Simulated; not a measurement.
Entries from a set of simulations; values are calculated unless marked as measured.

(MgS)1(CuCl)2 [001] superlattice, started as zinc blende: from the cell to its phonons. It takes space group Imm2 (No. 44, orthorhombic). The conventional cell has a = 3.979 Å, b = 3.983 Å, c = 15.213 Å, α = 90.00°, β = 90.00°, γ = 90.00°. Nearest to Cl lie 4 Cu at 2.22 to 2.56 Å. Cl has 2 Cu at 2.42 Å and 2 Mg at 2.48 Å nearest. Cu has 2 S at 2.17 Å and 2 Cl at 2.56 Å nearest. Nearest to Cu lie 4 Cl at 2.22 to 2.42 Å. Nearest to Mg lie 2 S at 2.36 Å and 2 Cl at 2.48 Å. S has 2 Cu at 2.17 Å and 2 Mg at 2.36 Å nearest. Farther neighbours and most contacts between anions are not listed. The calculation used DFT PBEsol, scalar-relativistic, plane waves, PAW, with cutoff 420 eV, 8×8×8 k-mesh, fixed occupations in one of its runs. The space group after relaxation (within 0.01 Å) is Imm2. The volume per atom is 20.1 Å³. The gap on the k-mesh is 1.09 eV. The highest optical mode at the zone centre (no LO-TO term) is 421 cm⁻¹ and the lowest optical zone-centre mode is -19.9 cm⁻¹. For “imaginary modes at Γ (the only wavevector solved)” the answer is yes. It took 5 runs, 73 min in all on 8 threads of Arm Neoverse N1, shared host (the runs of this entry). A zone-centre mode is imaginary (19.9i cm⁻¹), so this structure is not a minimum of the energy. Without the field, the optical modes at Γ span -20 to 421 cm⁻¹ (negative means imaginary). The structure was built from a prototype and need not be the compound's stable phase. The program's warnings: symmetry narrowed by fft grid. The starting cell was built on a prototype and not taken from a measurement, so the phase need not exist. These are harmonic frequencies at zero temperature: anharmonic shifts, linewidths and thermal expansion are left out.

```
Cl Cu Mg S
1.0
     2.81366    2.81366    0.00000
    -2.81610    2.81610    0.00000
     2.81488   -0.00122    7.60664
Cl Cu Mg S
2 2 1 1
Direct
  0.74272 0.75728 0.51457
  0.08654 0.41346 0.82693
  0.34864 0.65136 0.30271
  0.67757 0.32243 0.64487
  0.98892 0.01108 0.02216
  0.40562 0.09438 0.18876
```

[Logs are printed without paths, hosts, clocks, repeated set-up lines and the standing remarks that a program may print on its own settings, such as how far it seeks lower states.]

[Hosts, paths, dates, database ids (printed as entryN), source tags and the programs' standing remarks are cut or masked in the printed files.]
